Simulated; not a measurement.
# Charge trapping in a frame of liquid diethyl ether from 300 K (75 atoms), part 3 of 4

Aim: add and remove one electron in a frame of liquid diethyl ether from 300 K (75 atoms), with atoms held and relaxed, and read trapping energy and localisation.

Kohn-Sham DFT, r2SCAN+D4, PAW (set soft_2), plane waves.

The cell: 20 C, 5 O and 50 H. The network of contacts between molecules at the start is that of the classical potential that made the cell. Sampling is at Γ alone, for a cell whose shortest periodic width is 10 Å. The liquid is relaxed first.

So far. Step 3 (Relaxation): The relaxation converged after 23 steps, 2.87 eV below its start, with a largest force component of 0.034 eV/Å. Step 5 (An extra electron, atoms held): An extra electron, atoms held: the energy stands 2.40 eV above that of the reference, with a moment of 1.00 μB.

### 6. An extra electron, atoms relaxed

The atoms now respond to the charge; the energy gained comes from screening by the atoms, from trapping if the charge localises, and from any strain left in the reference.

input.yaml

```yaml
crystal:
  lattice:
    - [9.53465, 0.0, 0.0]
    - [0.0, 9.53465, 0.0]
    - [0.0, 0.0, 9.53465]
  atoms:
    [... the 75 atom lines of step 4 ...]
total_charge: -1
kpoints:
  mp_grid: { grid: [1, 1, 1] }
hamiltonian:
  xc: r2scan
  dispersion: d4
scf:
  occupations: { method: fermi_dirac, width: 0.01 }
  lower_state_search: "off"
output:
  forces: true
magnetization:
  spin_polarized: true
  initial_magnetization: 1
relax:
  f_tol: 0.05
  max_steps: 90
```

On the command line:

```console
$ dft run input.yaml --threads 4 --pin off --max-ram 12288MiB --backend cpu --events-out ev --progress --plain --runs-dir out
```

Numbers of over 12 decimals in the logs are rounded to 6 here.

Output:

```text
[...]
Pseudopotentials: kind: paw
Pseudopotential: C, paw, valence charge 4, recommended cutoff 500 eV (meta_gga), C.paw
Pseudopotential: O, paw, valence charge 6, recommended cutoff 500 eV (meta_gga), O.paw
Pseudopotential: H, paw, valence charge 1, recommended cutoff 500 eV (meta_gga), H.paw
[...]
Crystal: 75 atoms, lattice volume = 866.791 Å³
Basis set: ecut = 500 eV, 22119 PW (Γ), exchange–correlation on 288×288×288 points (64 copies of the dense FFT grid, shifted against one another)
Bands: 156, of which v1, the nominal top of the filled ones, is band 81 counted from 1 (80 counted from 0)
Symmetry: 1 space group operations
Space group: P1 (ITA 1), of the structure as read, at distance tolerance 9.5e-5 Å
Magnetic group: BNS 1.1 (UNI 1), of the structure as read, at distance tolerance 9.5e-5 Å
k-points: 1
[...]
Initial density: superposition of atomic densities (chi_scale 0.1, normalization cell, long waves kept (reshape's long-wave potential 0.60 eV rms))
Starting moments: Σ|m| = 1 μB on 75 of 75 sites
Initial wavefunctions: pseudopotential atomic-orbital guess
[...]
SCF iter   1: F=-8640.655310 eV  HF=-8713.084547 eV  |F-HF|=7.24e1  |Δ(HF+E_count)|=         —  Δρ=5.45e-2 (↑5.38e-2 ↓5.45e-2)  dr2=1.11e2  dr2_τ=2.77e0  dr2_m=6.91e-3  M=0.634 μB ∫|m|=0.653 μB  β_m=0.30  ethr=3.10e-3  ⟨swp⟩=6.0  Hψ=1494  notcnv=0  defer=36
preconditioner: auto → Resta (q_TF=auto, 2.061 Å⁻¹)  ε∞=1.9  [insulator: Δε(μ)=0.030 eV  Ē_g=14.404 eV  σ=0.010 eV  W_gap=0.63  n_scr=122 (ndim 8)  ℏωp=13.3 eV  f_vac=0.164  D(μ)=29.92/eV (n_scr^D=250)  ε∞_Penn≈1.9]
spin=Collinear: Resta preconditioning applied to the charge; magnetization (m = ρ↑ − ρ↓) channel mixes plain (no charge-response kernel on spin).
SCF iter   2: F=-8671.304169 eV  HF=-8687.741300 eV  |F-HF|=1.64e1  |Δ(HF+E_count)|=    2.53e1  Δρ=3.30e-2 (↑3.23e-2 ↓3.30e-2)  dr2=3.39e1  dr2_τ=3.65e-1  dr2_m=4.91e-3  M=0.991 μB ∫|m|=1.014 μB  β_m=0.30  ethr=3.10e-3  ⟨swp⟩=3.0  Hψ=550  notcnv=0  defer=140  κ⁻¹=1.0e0(r=1)
SCF iter   3: F=-8679.008467 eV  HF=-8679.774233 eV  |F-HF|=7.66e-1  |Δ(HF+E_count)|=    7.97e0  Δρ=1.50e-2 (↑1.44e-2 ↓1.50e-2)  dr2=4.57e0  dr2_τ=1.07e-1  dr2_m=3.31e-3  M=1.000 μB ∫|m|=1.029 μB  β_m=0.30  ethr=3.10e-3  ⟨swp⟩=3.0  Hψ=530  notcnv=0  defer=140  κ⁻¹=3.8e-2(r=2)
[...]
SCF iter   7: F=-8679.389040 eV  HF=-8679.379819 eV  |F-HF|=9.22e-3  |Δ(HF+E_count)|=   1.08e-2  Δρ=4.81e-4 (↑4.81e-4 ↓3.65e-4)  dr2=3.60e-3  dr2_τ=1.33e-4  dr2_m=4.86e-4  M=1.000 μB ∫|m|=1.035 μB  β_m=1.20  ethr=9.28e-6  ⟨swp⟩=3.0  Hψ=425  notcnv=0  defer=140
Mixer restart at iter 7: flushing history
[...]
SCF 1 converged in 17 iterations: F = -8679.393185 eV  dr2 = 5.12e-7
[...]
relax step   1: F+E_penalty+E_count = -8679.39318486 eV  Δ(F+E_penalty+E_count) = +0.000e0 eV  max|allowed force component| = 1.420e-1 eV/Å  Δτ_max = 0.0000 Å  (17 SCF iters, dr2 threshold 6.25e-5 eV, accepted)
[... from here on, the SCF cycles and remarks between the steps are left out, and one step in 5 is shown ...]
relax step   2: F+E_penalty+E_count = -8679.41812105 eV  Δ(F+E_penalty+E_count) = -2.494e-2 eV  max|allowed force component| = 7.480e-2 eV/Å  Δτ_max = 0.1043 Å  (18 SCF iters, accepted)
relax step   5: F+E_penalty+E_count = -8679.44938718 eV  Δ(F+E_penalty+E_count) = -8.871e-3 eV  max|allowed force component| = 1.185e-1 eV/Å  Δτ_max = 0.1797 Å  (15 SCF iters, dr2 threshold 2.91e-6 eV, accepted)
relax step  10: F+E_penalty+E_count = -8679.48843324 eV  Δ(F+E_penalty+E_count) = -6.980e-3 eV  max|allowed force component| = 1.372e-1 eV/Å  Δτ_max = 0.1044 Å  (9 SCF iters, dr2 threshold 2.42e-5 eV, accepted)
relax step  15: F+E_penalty+E_count = -8679.52802703 eV  Δ(F+E_penalty+E_count) = -9.326e-3 eV  max|allowed force component| = 3.304e-1 eV/Å  Δτ_max = 0.1276 Å  (12 SCF iters, dr2 threshold 9.86e-5 eV, accepted)
relax step  20: F+E_penalty+E_count = -8679.57654838 eV  Δ(F+E_penalty+E_count) = -7.993e-3 eV  max|allowed force component| = 1.637e-1 eV/Å  Δτ_max = 0.1405 Å  (13 SCF iters, dr2 threshold 3.72e-5 eV, accepted)
relax step  21: F+E_penalty+E_count = -8679.58124058 eV  Δ(F+E_penalty+E_count) = -4.692e-3 eV  max|allowed force component| = 1.030e-1 eV/Å  Δτ_max = 0.0962 Å  (12 SCF iters, dr2 threshold 1.36e-5 eV, accepted)
[...]
spin=Collinear: Resta preconditioning applied to the charge; magnetization (m = ρ↑ − ρ↓) channel mixes plain (no charge-response kernel on spin).
[...]
Step cancelled. What follows is not a result of the run: it is the report of the last solve that finished, which converged after 12 SCF iterations.
Magnetization: 1.0000 μB (81.0000 up, 80.0000 down)
Absolute magnetization: 1.0387 μB (∫|ρ↑−ρ↓|, with the PAW one-centre terms)
Spin contamination: 0.0004 ħ² per cell (⟨S²⟩ above its minimum at these occupations)
Per-site moments (μB) at R_I (Å): [(0.00196187, 0.449612), (0.000681068, 0.453749), (0.000680508, 0.584132), (0.000970856, 0.454368), (0.00101758, 0.450928), [...]
Free energy (F): -8679.581241 eV
Harris-Foulkes:  -8679.581258 eV  (|F-HF|=1.77e-5)
Internal energy: -8679.581241 eV  (E = F + TS)
E sigma→0 (E₀):  -8679.581241 eV
Fermi energy:    2.251021 eV
--- Per-component energies (eV) ---
[...]
Σ components = -8679.581241   (vs F -8679.581241, Δ=0.00e0)
--- Forces (eV/Å), atoms counted from 1 ---
  atom   1  C     -0.03351873    -0.04512470    -0.02348794
  atom   2  C      0.03324610     0.04184320     0.02958409
  atom   3  O     -0.01581531    -0.05445382     0.00618112
  atom   4  C      0.00221098    -0.01614495     0.01637376
[...]
atom  75  H     -0.00227609    -0.01095091     0.00862051
  max |Σ_I F_I| component: 7.75e-5 eV/Å
End of that report.
Error: SIGTERM received: cancelled by the caller after 7 completed SCF iterations
```

Elapsed: 34 min, on 4 threads of Intel Xeon at 2.80GHz (Skylake/Cascade Lake), shared host; peak memory 2.5 GiB.

The relaxation was stopped at its limit after 21 steps, 0.188 eV below its start, with a largest force component of 0.10 eV/Å.

An extra electron, atoms relaxed: the energy stands 2.21 eV above that of the reference.

### 7. An extra electron, levels at the relaxed geometry

A single point at the new geometry gives levels and spin density.

input.yaml

```yaml
crystal:
  lattice:
    - [9.53465, 0.0, 0.0]
    - [0.0, 9.53465, 0.0]
    - [0.0, 0.0, 9.53465]
  atoms:
    - { symbol: C, position: [0.04016, 0.16841, 0.72737] }
    - { symbol: C, position: [0.01525, 0.012, 0.73389] }
    - { symbol: O, position: [0.92575, 0.97278, 0.62141] }
    - { symbol: C, position: [0.88211, 0.83128, 0.6329] }
    - { symbol: C, position: [0.80459, 0.79121, 0.50074] }
    - { symbol: H, position: [0.10659, 0.20021, 0.81481] }
    [... 63 atom lines left out ...]
    - { symbol: H, position: [0.88399, 0.58663, 0.12021] }
    - { symbol: H, position: [0.71312, 0.7453, 0.2259] }
    - { symbol: H, position: [0.61082, 0.59082, 0.21249] }
    - { symbol: H, position: [0.45924, 0.80095, 0.23666] }
    - { symbol: H, position: [0.43086, 0.71809, 0.07316] }
    - { symbol: H, position: [0.53125, 0.87354, 0.08156] }
total_charge: -1
kpoints:
  mp_grid: { grid: [1, 1, 1] }
hamiltonian:
  xc: r2scan
  dispersion: d4
scf:
  occupations: { method: fermi_dirac, width: 0.01 }
  lower_state_search: "off"
output:
  forces: true
  stress: true
  populations: intrinsic
  dos:
    method: { smearing: { sigma: 0.08 } }
    de: 0.1
    projected: { site_lists: { C: [C], H: [H], O: [O] } }
  eigenvalues: true
  write_density: true
  write_potential: true
  volumetric_format: npy
magnetization:
  spin_polarized: true
  initial_magnetization: 1
```

Output:

```text
[...]
Crystal: 75 atoms, lattice volume = 866.791 Å³
Basis set: ecut = 500 eV, 22119 PW (Γ), exchange–correlation on 288×288×288 points (64 copies of the dense FFT grid, shifted against one another)
Bands: 156, of which v1, the nominal top of the filled ones, is band 81 counted from 1 (80 counted from 0)
Symmetry: 1 space group operations
[...]
k-points: 1
[...]
Starting moments: Σ|m| = 1 μB on 75 of 75 sites
[...]
SCF iter   1: F=-8640.730813 eV  HF=-8712.745451 eV  |F-HF|=7.20e1  |Δ(HF+E_count)|=         —  Δρ=5.45e-2 (↑5.38e-2 ↓5.45e-2)  dr2=1.11e2  dr2_τ=2.75e0  dr2_m=6.97e-3  M=0.628 μB ∫|m|=0.646 μB  β_m=0.30  ethr=3.10e-3  ⟨swp⟩=6.0  Hψ=1504  notcnv=0  defer=39
[...]
SCF iter   3: F=-8679.181204 eV  HF=-8679.889083 eV  |F-HF|=7.08e-1  |Δ(HF+E_count)|=    7.69e0  Δρ=1.51e-2 (↑1.45e-2 ↓1.51e-2)  dr2=4.60e0  dr2_τ=1.06e-1  dr2_m=3.63e-3  M=1.000 μB ∫|m|=1.030 μB  β_m=0.30  ethr=3.10e-3  ⟨swp⟩=3.0  Hψ=530  notcnv=0  defer=140  κ⁻¹=3.9e-2(r=2)
[...]
SCF iter   7: F=-8679.577338 eV  HF=-8679.568829 eV  |F-HF|=8.51e-3  |Δ(HF+E_count)|=   1.07e-2  Δρ=4.10e-4 (↑4.10e-4 ↓2.82e-4)  dr2=3.04e-3  dr2_τ=1.02e-4  dr2_m=4.95e-4  M=1.000 μB ∫|m|=1.029 μB  β_m=1.20  ethr=1.12e-5  ⟨swp⟩=3.5  Hψ=364  notcnv=0  defer=140
[...]
SCF iter   9: F=-8679.577354 eV  HF=-8679.566914 eV  |F-HF|=1.04e-2  |Δ(HF+E_count)|=   1.22e-4  Δρ=1.94e-4 (↑1.94e-4 ↓1.64e-4)  dr2=3.82e-3  dr2_τ=1.62e-5  dr2_m=9.49e-6  M=1.000 μB ∫|m|=1.041 μB  β_m=1.20  ethr=1.89e-6  ⟨swp⟩=3.0  Hψ=433  notcnv=0  defer=140  κ⁻¹=1.0e-2(r=2)
[...]
SCF iter  23: F=-8679.581254 eV  HF=-8679.581255 eV  |F-HF|=5.68e-7  |Δ(HF+E_count)|=   8.08e-6  Δρ=4.64e-7 (↑4.64e-7 ↓4.13e-7)  dr2=1.41e-8  dr2_τ=4.26e-11  dr2_m=2.36e-10  M=1.000 μB ∫|m|=1.038 μB  β_m=1.20  ethr=2.18e-11  ⟨swp⟩=10.5  Hψ=2193  notcnv=0  κ⁻¹=2.2e-5(r=8)
SCF iter  24: F=-8679.581254 eV  HF=-8679.581255 eV  |F-HF|=4.54e-7  |Δ(HF+E_count)|=   4.23e-8  Δρ=2.88e-7 (↑2.82e-7 ↓2.88e-7)  dr2=4.45e-9  dr2_τ=1.95e-11  dr2_m=1.08e-10  M=1.000 μB ∫|m|=1.038 μB  ethr=8.76e-12  ⟨swp⟩=9.5  Hψ=2015  notcnv=0
SCF 1 converged in 24 iterations: F = -8679.581254 eV  dr2 = 4.45e-9
[...]
SCF converged after 24 iterations
Magnetization: 1.0000 μB (81.0000 up, 80.0000 down)
Absolute magnetization: 1.0388 μB (∫|ρ↑−ρ↓|, with the PAW one-centre terms)
[...]
Per-site moments (μB) at R_I (Å): [(0.00196091, 0.449641), (0.000680712, 0.453741), (0.000679971, 0.584143), (0.000970845, 0.454384), (0.0010172, 0.450921), [...]
Free energy (F): -8679.581254 eV
[...]
Internal energy: -8679.581254 eV  (E = F + TS)
E sigma→0 (E₀):  -8679.581254 eV
Fermi energy:    2.250860 eV
[...]
Σ components = -8679.581254   (vs F -8679.581254, Δ=0.00e0)
--- Forces (eV/Å), atoms counted from 1 ---
  atom   1  C     -0.03283667    -0.04433553    -0.02059411
  atom   2  C      0.03250870     0.04351974     0.02826745
  atom   3  O     -0.01653765    -0.05546038     0.00655553
  atom   4  C      0.00365500    -0.01627932     0.01525465
[...]
atom  75  H     -0.00255763    -0.01297747     0.00983918
  max |Σ_I F_I| component: 3.68e-5 eV/Å
--- Stress (GPa, compression-positive) ---
       -0.450860      -0.002901       0.055638
       -0.002901      -0.666929       0.023401
        0.055638       0.023401      -0.455571
  P = ⅓ Tr σ = -0.5245 GPa (-5.245 kbar)
--- Band table (eV) ---
[...]
--- intrinsic populations: 75 sites ---
  site symbol       q [e]    m [muB]
     0      C      4.5543     0.0247
     1      C      4.0905     0.0090
     2      O      6.4213     0.0029
[...]
74      H      0.8461     0.0066
  spilling = 0.000000 (of n_electrons = 161.000000)
```

It took 2.8 min on 4 threads; peak memory 2.5 GiB.

An extra electron, levels at the relaxed geometry: the energy stands 2.21 eV above that of the reference, with a moment of 1.00 μB.

The levels nearest the highest filled one (over half full), pooled over k-points and spins:

```csv
level less the highest filled one (eV),occupation
-4.56,1
-4.52,1
-4.52,1
0,1
0.566,0
1.18,0
1.28,0
1.49,0
```

Spin density in the ab plane at fractional z = 0.061, with atoms of O and C and H within 0.2 Å of it.

Ten even steps from '0' (-0.85 × 1e-3 e/Å³) to '9' (4.48 × 1e-3 e/Å³), each cell a mean:
```
123795531112222222111111111
224646841111122322222221222
122212321111111222222222221
111111111111210122222222211
111111111112320122221111111
111111111111100122211111111
111122222220001122111111111
112223333343222211001111111
222233444454432211011111111
222233445555433221111111111
112223445555543322111363111
111223345555544332211374211
111122344555554433210132111
111112344556554433221111111
111101334556555433221111111
111001234455555433221111111
111112234455554433221111111
222222233445554432211111122
222222223344444332111111122
111112223334444332111111111
112101222333443321122111111
129901122233333221232111111
113101111223333221121011111
111231111122233221111111111
```
Columns run along a (9.5 Å), rows up along b (9.5 Å). Atoms in or near the plane, at fractional coordinates: O at (0.13, 0.09), C at (0.18, 0.95), H at (0.16, 0.36), C at (0.75, 0.09), C at (0.81, 0.55), H at (0.76, 0.46), H at (0.43, 0.72), H at (0.53, 0.87).

### 8. Neutral at the geometry of the electron

The neutral cell at the new geometry gives the energy of that geometry without the charge.

input.yaml

```yaml
crystal:
  lattice:
    - [9.53465, 0.0, 0.0]
    - [0.0, 9.53465, 0.0]
    - [0.0, 0.0, 9.53465]
  atoms:
    [... the 75 atom lines of step 7 ...]
kpoints:
  mp_grid: { grid: [1, 1, 1] }
hamiltonian:
  xc: r2scan
  dispersion: d4
scf:
  occupations: { method: fixed }
output:
  forces: true
  stress: true
  populations: intrinsic
  dos:
    method: { smearing: { sigma: 0.08 } }
    de: 0.1
    projected: { site_lists: { C: [C], H: [H], O: [O] } }
  eigenvalues: true
```

Output:

```text
[...]
Crystal: 75 atoms, lattice volume = 866.791 Å³
Basis set: ecut = 500 eV, 22119 PW (Γ), exchange–correlation on 288×288×288 points (64 copies of the dense FFT grid, shifted against one another)
Bands: 155, of which v1, the nominal top of the filled ones, is band 80 counted from 1 (79 counted from 0)
Symmetry: 1 space group operations
[...]
k-points: 1
[...]
SCF iter   1: F=—  HF=-8682.938665 eV  |F-HF|=—  |Δ(HF+E_count)|=         —  Δρ=5.38e-3  dr2=3.12e-1  dr2_τ=4.95e0  ethr=1.77e-3  ⟨swp⟩=5.0  Hψ=546  notcnv=0  defer=72
[...]
SCF iter   9: F=-8681.787503 eV  HF=-8681.787502 eV  |F-HF|=6.70e-7  |Δ(HF+E_count)|=   3.08e-6  Δρ=1.99e-6  dr2=5.39e-8  dr2_τ=2.29e-9  ethr=6.25e-11  ⟨swp⟩=18.0  Hψ=1329  notcnv=0
SCF 1 converged in 9 iterations: F = -8681.787503 eV  dr2 = 5.39e-8
[...]
SCF converged after 9 iterations
Free energy (F): -8681.787503 eV
[...]
Internal energy: -8681.787503 eV  (E = F + TS)
E sigma→0 (E₀):  -8681.787503 eV
Fermi energy:    -2.385151 eV
[...]
--- Forces (eV/Å), atoms counted from 1 ---
  atom   1  C     -0.01550237    -0.01348216    -0.00087304
  atom   2  C      0.00531371     0.04298218     0.01453000
  atom   3  O      0.01465876    -0.06286552    -0.01855501
  atom   4  C     -0.03952577     0.01134548     0.02236020
  atom   5  C     -0.00703064    -0.06142218    -0.05044130
  atom   6  H     -0.01692515    -0.01079575     0.00611968
  atom   7  H      0.06655145    -0.03149813    -0.00828488
  atom   8  H     -0.03603893    -0.02518448     0.00801415
  atom   9  H     -0.04000467     0.02173819     0.02499047
  atom  10  H      0.03652933     0.03020448    -0.04716693
  atom  11  H      0.07349134    -0.00589763    -0.05885361
  atom  12  H     -0.04738195     0.02691840     0.02564465
  atom  13  H     -0.11148581     0.02736178     0.06027293
  atom  14  H      0.06444606    -0.02526547    -0.00335199
[...]
atom  74  H      0.01537834     0.04916208    -0.00702286
  atom  75  H     -0.01293217    -0.04084122     0.02091013
  max |Σ_I F_I| component: 7.34e-5 eV/Å
--- Stress (GPa, compression-positive) ---
       -0.217227      -0.024402       0.060598
       -0.024402      -0.347429      -0.000756
        0.060598      -0.000757      -0.294272
  P = ⅓ Tr σ = -0.2863 GPa (-2.863 kbar)
--- Band table (eV) ---
[...]
--- intrinsic populations: 75 sites ---
  site symbol       q [e]
     0      C      4.5288
     1      C      4.0787
     2      O      6.4177
[...]
74      H      0.8332
  spilling = -0.000000 (of n_electrons = 160.000000)
```

Wall time 31 s (4 threads); peak memory 2.1 GiB.

Neutral at the geometry of the electron: the energy stands 0.00720 eV above that of the reference.

[end of part 3 of 4]

[Logs are printed without paths, hosts, clocks, repeated set-up lines and the standing remarks that a program may print on its own settings, such as how far it seeks lower states.]

[Hosts, paths, dates, database ids (printed as entryN), source tags and the programs' standing remarks are cut or masked in the printed files.]
